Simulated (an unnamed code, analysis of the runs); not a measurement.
# Transmission past a defect: Ir wire of staggered 4-rings about a central row, divacancy of Ir and Ir, part 2 of 2

Aim: how much does this defect scatter, and at which energies?

unnamed code; DFT PBE, plane waves, PAW; relaxation of a wire's period (the session's first sound run).

So far, conductance of the junction (G₀): step 5 (transmission) 1.08.

**6. Conductance and thermopower from T(E)**

This step: Landauer integrals over the computed T(E), interpolated linearly between its energies (analysis of the runs above).

Conductance and thermopower are moments of T(E) over the thermal window; sliding the window along E stands for a gate that leaves T(E) rigid.

Numbers from this step:

* conductance at 300 K, interpolated from T(E): 1.087 G₀
* thermopower at 300 K: 21.53 μV/K
* Lorenz number over L0: 1.084
* spin polarisation of the transmission: -8.533 %

T(E) held rigid; rough near sharp steps of T(E). The conductance at 300 K by shift of the leads' level:

shift of the leads' level (eV), conductance at 300 K (G₀) and a bar from the least value:
```
   -1.150       2.37 ##############################
   -1.100       2.34 #############################
   -1.050       2.05 #######################
   -0.950       1.73 ################
   -0.900       1.79 #################
   -0.850       2.00 ######################
   -0.800       2.14 #########################
   -0.700       2.17 ##########################
   -0.650       2.19 ##########################
   -0.600       2.16 ##########################
   -0.550       2.06 #######################
   -0.450       2.11 ########################
   -0.400       1.98 ######################
   -0.350       1.88 ###################
   -0.300       1.79 ##################
   -0.200       1.50 ###########
   -0.150       1.39 #########
   -0.100       1.38 ########
   -0.050       1.30 #######
    0.050       0.99 
    0.100       1.05 #
    0.150       1.20 #####
    0.200       1.27 ######
    0.300       1.43 ##########
    0.350       1.54 ############
    0.400       1.60 #############
    0.450       1.65 ##############
    0.550       1.42 #########
    0.600       1.45 ##########
    0.650       1.58 #############
    0.700       1.67 ###############
    0.800       1.68 ###############
    0.850       1.43 ##########
    0.900       1.40 #########
    0.950       1.48 ###########
    1.050       1.75 #################
    1.100       1.96 #####################
    1.150       2.15 #########################
```

T(E) held rigid; rough near sharp steps of T(E). The thermopower at 300 K by shift of the leads' level:

```
shift of the leads' level (eV)  thermopower at 300 K (μV/K)
                        -1.150                        -10.3
                        -1.100                         10.9
                        -1.050                         17.3
                        -0.950                         3.31
                        -0.900                        -11.2
                        -0.850                        -13.9
                        -0.800                        -4.24
                        -0.700                        -2.23
                        -0.650                        0.027
                        -0.600                         4.55
                        -0.550                         4.34
                        -0.450                         3.11
                        -0.400                         9.60
                        -0.350                         6.05
                        -0.300                         9.63
                        -0.200                         13.7
                        -0.150                         6.65
                        -0.100                         3.33
                        -0.050                         17.4
                         0.050                         2.29
                         0.100                        -15.1
                         0.150                        -14.4
                         0.200                        -5.05
                         0.300                        -13.0
                         0.350                        -7.10
                         0.400                        -5.28
                         0.450                        0.588
                         0.550                         6.27
                         0.600                        -9.00
                         0.650                        -9.47
                         0.700                        -7.57
                         0.800                         17.0
                         0.850                         13.7
                         0.900                        -3.69
                         0.950                        -8.96
                         1.050                        -16.1
                         1.100                        -14.6
                         1.150                        -8.69
```

The two levels move by half the bias each and T(E) is held rigid. Table of current from the zero-bias T(E) by bias:

```csv
bias (V),current from the zero-bias T(E) (μA)
0.000,0
0.100,8.58
0.200,17.7
0.300,27.4
0.400,37.8
0.500,48.9
0.600,60.9
0.700,73.8
0.800,87.3
0.900,102
1.000,116
1.100,130
1.200,143
1.300,158
1.400,172
1.500,188
1.600,203
1.700,217
1.800,229
1.900,242
2.000,254
```

By hand, Mott's formula: S = −(π²k²T/3e) d ln T/dE, and π²k²T/3e = 7.33 μV/K × eV at 300 K. The computed T is 3.24 at -0.065 eV and 1.96 at +0.075 eV (both spins added), so d ln T/dE ≈ -3.59 per eV and S ≈ 26.3 μV/K, against 21.5 from the integrals.

The thermopower is 21.5 μV/K. The Lorenz ratio is 1.08, where the Wiedemann-Franz law gives 1. Moving the level by up to 0.1 eV either way gives -15 to 22 μV/K.

**7. Outcome**

```
conductance of the perfect wire     : 6.50 G₀
conductance, divacancy of Ir and Ir : 1.08 G₀ (on a lead unlike the perfect wire, no measure of the defect) (one error term of 544 %, so a rough value at best)
thermopower, divacancy of Ir and Ir : 21.5 μV/K (rough, as the conductance is)
```

The lead that this run cuts from its own cell is not the perfect wire: it conducts 6.35 G₀ against 6.50 G₀ and steps by 477 meV, through another magnetic order, a shifted level or moved atoms, so the run fails as a measure of the defect. Transport is coherent and elastic here: the atoms are frozen, so scattering by vibrations plays no part. In the perfect wire the moments were started parallel, and no opposed start was run. Spin-orbit coupling is left out, which matters for the bands of heavy atoms. No search over magnetic orders was made; another may lie lower. In 1 run the program finds the step of the lead's Hamiltonian too large, so longer leads may change the transmission. One term of the program's error estimate for a conductance, of a junction or of the perfect wire, reaches 544 % in this session. A relaxation stopped at its step or time limit before it met its force limit, and the later steps went on from its last geometry, which is not a minimum.

Measured cost of this study's runs, whether or not they are used above (unnamed code, PBE, spin-polarised, Ir, cutoff 420 eV), all on 1 × NVIDIA GB200 (shared by up to 2 runs) with 16 threads of Arm Neoverse V2, shared host:

| run | atoms | k-mesh | wall time |
| --- | --- | --- | --- |
| cell relaxation | 10 | 1×1×17 | 15 s |
| SCF and transmission | 10 | 1×1×17 | 9.5 min |
| relaxation of atoms (not converged) | 68 | 1×1×1 | 2.4 min |
| SCF, transmission and DOS | 68 | 1×1×3 | 18 min |

[Logs are printed without paths, hosts, clocks, repeated set-up lines and the standing remarks that a program may print on its own settings, such as how far it seeks lower states.]

[Hosts, paths, dates, database ids (printed as entryN), source tags and the programs' standing remarks are cut or masked in the printed files.]
